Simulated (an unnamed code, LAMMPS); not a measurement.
# Hybrid functionals on liquid (K,Li)2CO3 at 1100 K (180 atoms), part 2 of 4

Aim: see how levels and forces of liquid (K,Li)2CO3 at 1100 K (180 atoms) change from semilocal to hybrid functionals, and at what cost.

unnamed code; Kohn-Sham DFT, PBE, PAW (set soft_2), plane waves.

The cell: 30 C, 90 O, 23 K and 37 Li. The starting topology of bonds comes from the classical model. Sampling is at Γ alone, for a cell whose shortest periodic width is 14 Å.

So far. Step 3 (Plane-wave single point): The r.m.s. force component of 2.5 eV/Å and the pressure of 5.4 GPa set the scale for the differences below.

## (4) Functional HSE06

HSE06 mixes in a quarter of exact exchange at short range, which counters self-interaction, at a higher cost.

This step: Kohn-Sham DFT, HSE06, PAW (set soft_2), plane waves (unnamed code).

input.yaml

```yaml
crystal:
  lattice:
    - [13.84441, 0.0, 0.0]
    - [0.0, 13.84441, 0.0]
    - [0.0, 0.0, 13.84441]
  atoms:
    [... the 180 atom lines of step 3 ...]
kpoints:
  mp_grid: { grid: [1, 1, 1] }
hamiltonian:
  xc: hse06
scf:
  occupations: { method: fixed }
output:
  forces: true
  stress: true
  populations: true
  dos:
    method: { smearing: { sigma: 0.08 } }
    de: 0.1
    projected: { site_lists: { C: [C], K: [K], Li: [Li], O: [O] } }
  eigenvalues: true
```

Launch:

```console
dft run input.yaml --threads 10 --pin off --max-ram 102400MiB --backend cuda --events-out ev --progress --plain --runs-dir out
```

Output:

```text
Warning: output.stress: scf.convergence.dr2_threshold = 1e-7 eV (the SCF's general default) is looser than the 1.6e-9 eV advised for a printed stress (1e-10 eV for each atom of the cell: 180, of which 16 are counted). What an SCF threshold leaves in a stress goes as its square root, and in the free energy as the threshold itself, and one threshold admits the most on a small cell: [...]
Warning: output.stress: scf.exx.energy_threshold = 1e-6 eV is looser than the 1.6e-7 eV advised for a stress under a hybrid functional (1e-8 eV for each atom of the cell: 180, of which 16 are counted). Every SCF of the exchange loop can meet its threshold on dr2 while the loop round them stops early: [...]
[...]
davidson cushion auto → on  (no smearing: the cushion is to keep the highest requested band from converging to the state above it; pin scf.eigensolver.cushion to override)
[...]
GPU FFT provider: cuFFT
GPU libraries: cuBLAS 13.8.2, cuFFT 12.4.0, cuSOLVER 12.3.4
Crystal: 180 atoms, lattice volume = 2653.526 Å³
Basis set: ecut = 420 eV, 51867 PW (Γ), exchange–correlation on 192×192×192 points (8 copies of the dense FFT grid, shifted against one another)
Bands: 669, of which v1, the nominal top of the filled ones, is band 489 counted from 1 (488 counted from 0)
Symmetry: 1 space group operations
[...]
k-points: 1
[...]
GPU buffer pool allocated for 884736 grid points (all kernels)
[...]
SCF iter   1: F=—  HF=-101601.673875 eV  |F-HF|=—  |Δ(HF+E_count)|=         —  Δρ=2.80e-3  dr2=3.68e-1  ethr=1.77e-3  ⟨swp⟩=13.0  Hψ=4698  notcnv=0  reapply=1
[...]
iter 5 solved again at ethr=2.84e-8 eV; its pass at ethr=5.95e-7 eV (dr2=2.78e-4 eV) is discarded
SCF iter   5: F=-101601.712772 eV  HF=-101601.712428 eV  |F-HF|=3.45e-4  |Δ(HF+E_count)|=   1.15e-3  Δρ=1.37e-4  dr2=2.82e-4  ethr=2.84e-8  ⟨swp⟩=5.0  Hψ=3495  notcnv=0
SCF 1 stopped early in 5 iterations: F = -101601.712772 eV  dr2 = 2.82e-4
[...]
GPU FFT provider: cuFFT
GPU libraries: cuBLAS 13.8.2, cuFFT 12.4.0, cuSOLVER 12.3.4
[...]
GPU buffer pool allocated for 884736 grid points (all kernels)
[...]
Exchange kernel: α = 0.2500, screened, ω = 0.2079 Å⁻¹, Wigner–Seitz truncation, v(0) = 1015.0817 eV·Å³, q-mesh 1×1×1, nearest image of the exchange supercell L = 13.84 Å, pair-density grid 72×72×72, without the augmentation charges, whose exchange is taken in its separable form (sized by the pseudopotential files, [...]
Frozen-core exchange: fock
SCF iter   1: F=—  HF=-101606.653041 eV  |F-HF|=—  |Δ(HF+E_count)|=         —  Δρ=8.12e-3  dr2=1.50e0  ethr=2.89e-7  ⟨swp⟩=13.0  Hψ=5321  notcnv=0  reapply=1
[...]
SCF iter   6: F=—  HF=-101606.472466 eV  |F-HF|=—  |Δ(HF+E_count)|=   1.20e-2  Δρ=4.05e-4  dr2=3.86e-3  ethr=4.68e-8  ⟨swp⟩=6.0  Hψ=2585  notcnv=0
SCF iter   7: F=-101606.471252 eV  HF=-101606.471293 eV  |F-HF|=4.02e-5  |Δ(HF+E_count)|=   1.17e-3  Δρ=6.99e-5  dr2=8.92e-5  ethr=4.68e-8  ⟨swp⟩=4.0  Hψ=2489  notcnv=0
SCF 2 stopped early in 7 iterations: F = -101606.471252 eV  dr2 = 8.92e-5
  Residual-converged pass: ⟨swp⟩=4.0  Hψ=1783  notcnv=0  max |occ|·‖R‖ = 6.3e-6 eV (tolerance 6.7e-6 eV)  dr2=8.94e-5  dr2_onsite=4.02e-6  max |Δocc| = 0.0e0
[...]
hybrid outer 1: dexx = +3.666e-1 eV, tail = 4.95e-4 eV
GPU FFT provider: cuFFT
GPU libraries: cuBLAS 13.8.2, cuFFT 12.4.0, cuSOLVER 12.3.4
GPU buffer pool allocated for 884736 grid points (all kernels)
[...]
Frozen-core exchange: fock
SCF iter   1: F=—  HF=-101606.468982 eV  |F-HF|=—  |Δ(HF+E_count)|=         —  Δρ=6.91e-5  dr2=8.50e-5  ethr=2.53e-7  ⟨swp⟩=8.0  Hψ=1789  notcnv=0
[...]
SCF iter   5: F=—  HF=-101606.468966 eV  |F-HF|=—  |Δ(HF+E_count)|=   1.24e-7  Δρ=2.01e-6  dr2=6.11e-8  ethr=1.16e-11  ⟨swp⟩=13.0  Hψ=2552  notcnv=0  reapply=1
SCF iter   6: F=-101606.468966 eV  HF=-101606.468966 eV  |F-HF|=1.12e-9  |Δ(HF+E_count)|=   1.63e-8  Δρ=3.44e-7  dr2=3.27e-9  ethr=1.55e-11 (applied; sched 6.08e-12)  ⟨swp⟩=3.0  Hψ=1487  notcnv=0
SCF 3 converged in 6 iterations: F = -101606.468966 eV  dr2 = 3.27e-9
[...]
hybrid outer 2: dexx = +9.517e-6 eV, tail = 6.15e-8 eV, Δε = 2.80e-3 eV (about 3.58e-5 eV left of the loop's levels), ΔF = 1.28e-2 eV/Å (tail 7.76e-4)
the search or the solves at the SCF's close seem to have found levels that the self-consistency loop had missed (the run counts 1). By its estimate they hold under 1e-12 electrons; where the run keeps them, the occupations were computed again with them
hybrid SCF converged: 2 outer / 13 inner (+5 warm-up), last move |dexx| = 9.52e-6 eV, tail = 6.15e-8 eV
Stability not checked: this state was not tested for a lower state beside it, because the functional holds exact exchange (a hybrid, or Hartree-Fock), whose exchange loop this test does not read (fock_operator; see scf.lower_state_search)
Free energy (F): -101606.468967 eV
Frozen-core exchange: fock
[...]
Internal energy: -101606.468967 eV  (E = F + TS)
E sigma→0 (E₀):  -101606.468967 eV
Fermi energy:    1.921807 eV
[...]
Σ components = -101606.468967   (vs F -101606.468967, Δ=2.91e-11)
--- Forces (eV/Å), atoms counted from 1 ---
  atom   1  C      4.89883384     2.37905535     0.26797960
  atom   2  O      0.32129708    -1.10369747    -1.03871769
  atom   3  O     -4.41370269    -0.71762263    -1.40468711
  atom   4  O     -1.13262548     0.22836600     2.36871352
[...]
atom 180  Li    -0.22258974    -0.16667869    -0.14366189
  max |Σ_I F_I| component: 3.13e-4 eV/Å
--- Stress (GPa, compression-positive) ---
        3.318591       0.103061       0.940400
        0.103062       2.425714       1.080882
        0.940403       1.080880       1.605976
  P = ⅓ Tr σ = 2.4501 GPa (24.501 kbar)
--- Band table (eV) ---
[...]
--- Löwdin populations: 180 sites ---
  site symbol       q [e]
     0      C      3.2671
     1      O      6.7527
     2      O      6.6454
[...]
179     Li      2.2052
  spilling = 0.009229 (of n_electrons = 978.000000)
```

It took 69 s on 1 × NVIDIA H100 80GB HBM3 with 10 threads of AMD EPYC 7R13 (Zen 3), shared host; peak memory 9.7 GiB; 7.7 min of CPU time.

That memory is the host's; the program planned up to 9 GiB on the GPU.

The program notes that the exchange threshold is loose for the stress and the SCF threshold is loose for the stress.

Forces differ from the reference by 422 meV/Å r.m.s., 17 % of their size; the pressure by -2.9 GPa and the gap by +1.6 eV. It took 69 s and 18 cycles; the reference's time can't be set against it, since the two runs asked for unlike analyses.

Numbers from this run:

* free energy: -101606.4690 eV
* free energy per atom: -564.4804 eV/atom
* SCF cycles: 18
* pressure: 2.45 GPa
* r.m.s. force component: 2.373 eV/Å
* longest force: 13.27 eV/Å
* Fermi energy: 1.922 eV
* gap (highest filled to lowest empty level): 3.557 eV
* spilling of the projection: 0.009229

Length of the force by element:

| element | coordination | atoms | mean length of the force (eV/Å) | spread | least | most |
| --- | --- | --- | --- | --- | --- | --- |
| C | all | 30 | 5.33 | 2.37 | 1.65 | 12.2 |
| K | all | 23 | 0.684 | 0.380 | 0.151 | 1.46 |
| Li | all | 37 | 0.710 | 0.303 | 0.242 | 1.38 |
| O | all | 90 | 3.88 | 2.64 | 0.572 | 13.3 |

Löwdin charges by element (they lack the spilled electrons, 0.050 e an atom on average):

| element | coordination | atoms | mean charge (e) | spread | least | most |
| --- | --- | --- | --- | --- | --- | --- |
| C | all | 30 | 0.701 | 0.0264 | 0.640 | 0.751 |
| K | all | 23 | 0.864 | 0.0142 | 0.842 | 0.894 |
| Li | all | 37 | 0.788 | 0.0116 | 0.771 | 0.813 |
| O | all | 90 | -0.678 | 0.0493 | -0.781 | -0.565 |

Density of states as counts of states in windows of 1 eV (from the Fermi level), total and the larger projections:

| from (eV) | to (eV) | total | O p | C p | O s | K p |
| --- | --- | --- | --- | --- | --- | --- |
| -14 | -13 | 50.8 | 0.7 | 0.1 | 0.1 | 49.7 |
| -13 | -12 | 11.3 | 0.2 | 0.0 | 0.0 | 11.1 |
| -12 | -11 | 0.0 | 0.0 | 0.0 | 0.0 | 0.0 |
| -11 | -10 | 1.0 | 0.5 | 0.0 | 0.2 | 0.0 |
| -10 | -9 | 27.7 | 15.7 | 0.3 | 7.3 | 0.2 |
| -9 | -8 | 42.9 | 25.2 | 4.4 | 8.8 | 0.3 |
| -8 | -7 | 102.7 | 66.7 | 20.4 | 11.9 | 0.4 |
| -7 | -6 | 63.6 | 41.0 | 14.0 | 6.7 | 0.3 |
| -6 | -5 | 2.1 | 1.3 | 0.7 | 0.1 | 0.0 |
| -5 | -4 | 9.1 | 8.5 | 0.0 | 0.0 | 0.0 |
| -4 | -3 | 84.7 | 80.7 | 0.2 | 0.2 | 0.2 |
| -3 | -2 | 113.2 | 109.2 | 0.3 | 0.3 | 0.2 |
| -2 | -1 | 59.5 | 58.0 | 0.1 | 0.1 | 0.1 |
| -1 | 0 | 32.2 | 31.6 | 0.0 | 0.1 | 0.0 |
| 0 | 1 | 1.2 | 1.2 | 0.0 | 0.0 | 0.0 |
| 1 | 3 | 0.0 | 0.0 | 0.0 | 0.0 | 0.0 |
| 3 | 4 | 2.0 | 0.1 | 0.1 | 0.3 | 0.0 |
| 4 | 5 | 17.3 | 2.2 | 2.2 | 1.0 | 0.1 |

The curve was stored every 0.100 eV, coarse against its broadening of 0.08 eV, so these counts are rough.

With fixed occupations the program's Fermi level is the highest filled level; weight inside the gap is the broadening of levels at its edges.

Between -26 and -14 eV lie 252 more states.

The stored curve holds about 854 of the 978 electrons; the rest, give or take the few that broadening carries across the Fermi level, lie in deeper levels below its range.

The levels nearest the highest filled one (over half full), pooled over k-points and spins:

| level less the highest filled one (eV) | occupation |
| --- | --- |
| -0.519 | 2 |
| -0.513 | 2 |
| -0.505 | 2 |
| -0.162 | 2 |
| -0.112 | 2 |
| 0 | 2 |
| 3.56 | 0 |
| 4.17 | 0 |
| 4.27 | 0 |
| 4.34 | 0 |
| 4.37 | 0 |
| 4.57 | 0 |

## (5) Functional r2SCAN (500 eV)

The meta-GGA r2SCAN uses the kinetic energy density as well as the density and its gradient. Besides, the cutoff goes from 420 to 500 eV.

This step: Kohn-Sham DFT, r2SCAN, PAW (set soft_2), plane waves (unnamed code).

input.yaml: that of step 4 with these lines changed.

```diff
@@ -10,3 +10,3 @@
 hamiltonian:
-  xc: hse06
+  xc: r2scan
 scf:
```

Output:

```text
[...]
GPU FFT provider: cuFFT
GPU libraries: cuBLAS 13.8.2, cuFFT 12.4.0, cuSOLVER 12.3.4
Crystal: 180 atoms, lattice volume = 2653.526 Å³
Basis set: ecut = 500 eV, 67451 PW (Γ), exchange–correlation on 432×432×432 points (64 copies of the dense FFT grid, shifted against one another)
Bands: 669, of which v1, the nominal top of the filled ones, is band 489 counted from 1 (488 counted from 0)
Symmetry: 1 space group operations
[...]
k-points: 1
[...]
GPU buffer pool allocated for 1259712 grid points (all kernels)
[...]
SCF iter   1: F=—  HF=-101854.778728 eV  |F-HF|=—  |Δ(HF+E_count)|=         —  Δρ=8.51e-3  dr2=1.93e0  dr2_τ=1.81e1  ethr=1.77e-3  ⟨swp⟩=5.0  Hψ=2366  notcnv=0  defer=176
[...]
SCF iter  10: F=—  HF=-101857.725752 eV  |F-HF|=—  |Δ(HF+E_count)|=   6.19e-7  Δρ=2.91e-6  dr2=2.08e-7  dr2_τ=2.87e-8  ethr=1.02e-11  ⟨swp⟩=17.0  Hψ=4558  notcnv=0
SCF iter  11: F=-101857.725752 eV  HF=-101857.725752 eV  |F-HF|=2.11e-8  |Δ(HF+E_count)|=   6.28e-8  Δρ=6.67e-7  dr2=1.44e-8  dr2_τ=1.25e-9  ethr=1.02e-11  ⟨swp⟩=4.0  Hψ=1857  notcnv=0
SCF 1 converged in 11 iterations: F = -101857.725752 eV  dr2 = 1.44e-8
[...]
SCF converged after 11 iterations
Free energy (F): -101857.725752 eV
[...]
Internal energy: -101857.725752 eV  (E = F + TS)
E sigma→0 (E₀):  -101857.725752 eV
Fermi energy:    2.786242 eV
[...]
Σ components = -101857.725752   (vs F -101857.725752, Δ=0.00e0)
--- Forces (eV/Å), atoms counted from 1 ---
  atom   1  C      4.79780703     2.21195873     0.28100112
  atom   2  O      0.68372180    -1.08306167    -1.24074841
  atom   3  O     -4.79101149    -0.61663694    -1.56767976
  atom   4  O     -1.03362721     0.26363758     2.79549865
[...]
atom 180  Li    -0.21328412    -0.12218409    -0.09611515
  max |Σ_I F_I| component: 2.28e-4 eV/Å
--- Stress (GPa, compression-positive) ---
        3.873056       0.100165       1.013770
        0.100163       2.904063       1.111106
        1.013767       1.111112       2.175251
  P = ⅓ Tr σ = 2.9841 GPa (29.841 kbar)
--- Band table (eV) ---
[...]
--- Löwdin populations: 180 sites ---
  site symbol       q [e]
     0      C      3.2759
     1      O      6.7475
     2      O      6.6420
[...]
179     Li      2.2113
  spilling = 0.009171 (of n_electrons = 978.000000)
```

It took 5.8 s on 1 × NVIDIA H100 80GB HBM3 with 10 threads; peak memory 2 GiB; 11 s of CPU time.

That memory is the host's; the program planned up to 8.4 GiB on the GPU.

Forces differ from the reference by 231 meV/Å r.m.s., 9.2 % of their size; the pressure by -2.4 GPa and the gap by +0.49 eV.

## (6) Functional LDA

LDA has no gradient correction and tends to overbind.

This step: Kohn-Sham DFT, LDA, PAW (set soft_2), plane waves (unnamed code).

input.yaml: that of step 5 with these lines changed.

```diff
@@ -10,3 +10,3 @@
 hamiltonian:
-  xc: r2scan
+  xc: lda
 scf:
```

Output:

```text
[...]
GPU FFT provider: cuFFT
GPU libraries: cuBLAS 13.8.2, cuFFT 12.4.0, cuSOLVER 12.3.4
Crystal: 180 atoms, lattice volume = 2653.526 Å³
Basis set: ecut = 420 eV, 51867 PW (Γ)
Bands: 669, of which v1, the nominal top of the filled ones, is band 489 counted from 1 (488 counted from 0)
Symmetry: 1 space group operations
[...]
k-points: 1
[...]
GPU buffer pool allocated for 884736 grid points (all kernels)
[...]
SCF iter   1: F=—  HF=-99198.657819 eV  |F-HF|=—  |Δ(HF+E_count)|=         —  Δρ=1.03e-2  dr2=2.50e0  ethr=1.77e-3  ⟨swp⟩=5.0  Hψ=2333  notcnv=0  defer=177
[...]
SCF iter  10: F=—  HF=-99197.726810 eV  |F-HF|=—  |Δ(HF+E_count)|=   2.30e-7  Δρ=3.39e-6  dr2=3.17e-7  ethr=1.54e-10  ⟨swp⟩=3.0  Hψ=922  notcnv=0  defer=175
SCF iter  11: F=-99197.726811 eV  HF=-99197.726811 eV  |F-HF|=8.43e-9  |Δ(HF+E_count)|=   1.02e-7  Δρ=1.23e-6  dr2=4.79e-8  ethr=1.02e-11  ⟨swp⟩=16.0  Hψ=4372  notcnv=0
SCF 1 converged in 11 iterations: F = -99197.726811 eV  dr2 = 4.79e-8
[...]
SCF converged after 11 iterations
Free energy (F): -99197.726811 eV
[...]
Internal energy: -99197.726811 eV  (E = F + TS)
E sigma→0 (E₀):  -99197.726811 eV
Fermi energy:    2.765050 eV
[...]
Σ components = -99197.726811   (vs F -99197.726811, Δ=0.00e0)
--- Forces (eV/Å), atoms counted from 1 ---
  atom   1  C      4.66534707     2.15854603     0.26774624
  atom   2  O      0.60627721    -0.95900181    -1.07940379
  atom   3  O     -4.47364983    -0.71714509    -1.56522047
  atom   4  O     -0.98208903     0.33180067     2.58071329
[...]
atom 180  Li    -0.20262457    -0.19245240    -0.14899894
  max |Σ_I F_I| component: 2.21e-4 eV/Å
--- Stress (GPa, compression-positive) ---
        1.454378       0.033580       0.919456
        0.033580       0.569861       1.070908
        0.919456       1.070908      -0.192755
  P = ⅓ Tr σ = 0.6105 GPa (6.105 kbar)
--- Band table (eV) ---
[...]
--- Löwdin populations: 180 sites ---
  site symbol       q [e]
     0      C      3.3390
     1      O      6.7062
     2      O      6.6012
[...]
179     Li      2.2326
  spilling = 0.009863 (of n_electrons = 978.000000)
```

Elapsed: 4.4 s, on 1 × NVIDIA H100 80GB HBM3 with 10 threads; peak memory 1.4 GiB.

That memory is the host's; the program planned up to 7.1 GiB on the GPU.

Forces differ from the reference by 318 meV/Å r.m.s., 13 % of their size; the pressure by -4.8 GPa and the gap by -0.18 eV.

## (7) Functional HSE06, support functions

HSE06 mixes in a quarter of exact exchange at short range, which counters self-interaction, at a higher cost. Besides, the program derives a nominal cutoff of 464 eV for this run, against the reference's 420 and the basis becomes support functions.

This step: Kohn-Sham DFT, HSE06, PAW (set soft_2), localised support functions (medium) (unnamed code).

input.yaml, the sections that differ from step 6:

```yaml
hamiltonian:
  xc: hse06
scf:
  occupations: { method: fixed }
  eigensolver: { kind: { support_functions: { accuracy: medium } } }
  max_iter: 150
output:
  forces: true
  stress: true
  populations: true
  dos:
    method: { smearing: { sigma: 0.08 } }
    de: 0.1
    projected: { site_lists: { C: [C], K: [K], Li: [Li], O: [O] } }
# crystal, kpoints: as in step 6
```

Output:

```text
Warning: scf.eigensolver.kind.support_functions: disabling space-group detection — the functions' gradient is summed over unrotated k-points, so no spatial operation reduces the k-mesh or symmetrises the density; time reversal is kept, so that k and −k are solved as one point where they differ and the mesh holds both, and exact exchange and, on two spinor components, a DFT+U term hold to it where the run has them: [...]
Warning: basis.ecutwfc = 464 eV, auto-derived: no grid that the accuracy of the support functions lays serves the files at the lower one that their records recommend; a deck with other species or settings can derive another value
settings of this run that can trade accuracy for cost: scf.eigensolver.kind.support_functions [...]
[...]
GPU FFT provider: cuFFT
GPU libraries: cuBLAS 13.8.2, cuFFT 12.4.0, cuSOLVER 12.3.4
Crystal: 180 atoms, lattice volume = 2653.526 Å³
Basis set: ecut = 464 eV, 60245 PW (Γ), exchange–correlation on 240×240×240 points (8 copies of the dense FFT grid, shifted against one another)
Bands: 587, of which v1, the nominal top of the filled ones, is band 489 counted from 1 (488 counted from 0)
Symmetry: 1 space group operations
k-points: 1
[...]
GPU buffer pool allocated for 1728000 grid points (all kernels)
Eigensolver: Support functions (medium, 84×84×84 points, laid for a spacing of at most 0.183426 Å, radius 4.041998 Å, up to 4.168354 Å in less dense regions, 2 species' potentials softened for the grid, 4 wholly corrected for its errors in the mean over positions, [...]
[...]
Frozen-core exchange: fock
SCF iter   1: F=—  HF=-101617.546628 eV  |F-HF|=—  |Δ(HF+E_count)|=         —  Δρ=8.95e-2  dr2=2.15e2  ethr=1.00e-1
[...]
SCF iter  14: F=—  HF=-101607.301549 eV  |F-HF|=—  |Δ(HF+E_count)|=   1.20e-3  Δρ=5.87e-6  dr2=1.50e-6  ethr=9.28e-10  κ⁻¹=1.0e-5(r=8)
SCF iter  15: F=-101607.301551 eV  HF=-101607.301551 eV  |F-HF|=8.71e-8  |Δ(HF+E_count)|=   2.09e-6  Δρ=2.17e-6  dr2=3.11e-7  ethr=1.53e-10
No other occupation of the levels around the gap (3.558 eV) was tried. Of the excitations found among 13 occupied and 13 unoccupied levels over 5.98 eV the one that comes closest to being self-consistent, from an occupied level near O atom 119 (100 % of it band 488) into an unoccupied one near O atom 57 (99 % of it band 489), [...]
SCF 1 converged in 15 iterations: F = -101607.320179 eV  dr2 = 3.11e-7
[...]
output.dos: on the support functions the solved levels are converged up to 7.070 eV from the Fermi level, so that the curves end at 6.541 eV, below the run's highest bands: a larger scf.n_extra_bands or scf.max_iter (beside forces or a stress its default or more) can extend them
SCF converged after 15 iterations
[...]
Free energy (F): -101607.320179 eV
Frozen-core exchange: fock
[...]
Internal energy: -101607.320179 eV  (E = F + TS)
E sigma→0 (E₀):  -101607.320179 eV
Fermi energy:    1.920891 eV
[...]
Σ components = -101607.320179   (vs F -101607.320179, Δ=0.00e0)
Long-range exchange: its coarse grid errs by some 2.8e-4 eV a cell, by an estimate without the compensation charges of PAW files and what lies past its reach
--- Forces (eV/Å), atoms counted from 1 ---
  atom   1  C      4.89259509     2.38234226     0.26792408
  atom   2  O      0.31194684    -1.10306354    -1.03405493
  atom   3  O     -4.39847774    -0.71954581    -1.39492383
  atom   4  O     -1.13403210     0.22659306     2.35413685
[...]
atom 180  Li    -0.22258962    -0.16742812    -0.14449839
  max |Σ_I F_I| component: 1.60e-3 eV/Å
--- Stress (GPa, compression-positive) ---
        3.287240       0.104114       0.936648
        0.104115       2.396298       1.077965
        0.936653       1.077965       1.576059
  P = ⅓ Tr σ = 2.4199 GPa (24.199 kbar)
--- Band table (eV) ---
[...]
guard bands above this table: 39 of the run's 587 bands (output.publish_guard_bands: true publishes all)
--- Löwdin populations: 180 sites ---
  site symbol       q [e]
     0      C      3.2673
     1      O      6.7523
     2      O      6.6452
[...]
179     Li      2.2051
  spilling = 0.009251 (of n_electrons = 978.000000)
```

Elapsed: 28 s, on 1 × NVIDIA H100 80GB HBM3 with 10 threads; peak memory 3.5 GiB.

That memory is the host's; the program planned up to 16 GiB on the GPU.

The program notes that the band table was not solved further than the SCF left it and it switched symmetry off.

Keys that differ from the reference: hamiltonian.xc = "hse06", support_functions.accuracy = "medium" and scf.max_iter = 150.

Forces differ from the reference by 427 meV/Å r.m.s., 17 % of their size; the pressure by -3.0 GPa and the gap by +1.6 eV. It took 28 s and 15 cycles; the reference's time can't be set against it, since the two runs asked for unlike analyses. The two runs also began from different starting densities, which bears on cycles and time. Against plane waves with the same functional the forces differ by 6.6 meV/Å r.m.s.

(Part 2 of 4 ends here.)

[Logs are printed without paths, hosts, clocks, repeated set-up lines and the standing remarks that a program may print on its own settings, such as how far it seeks lower states.]

[Hosts, paths, dates, database ids (printed as entryN), source tags and the programs' standing remarks are cut or masked in the printed files.]
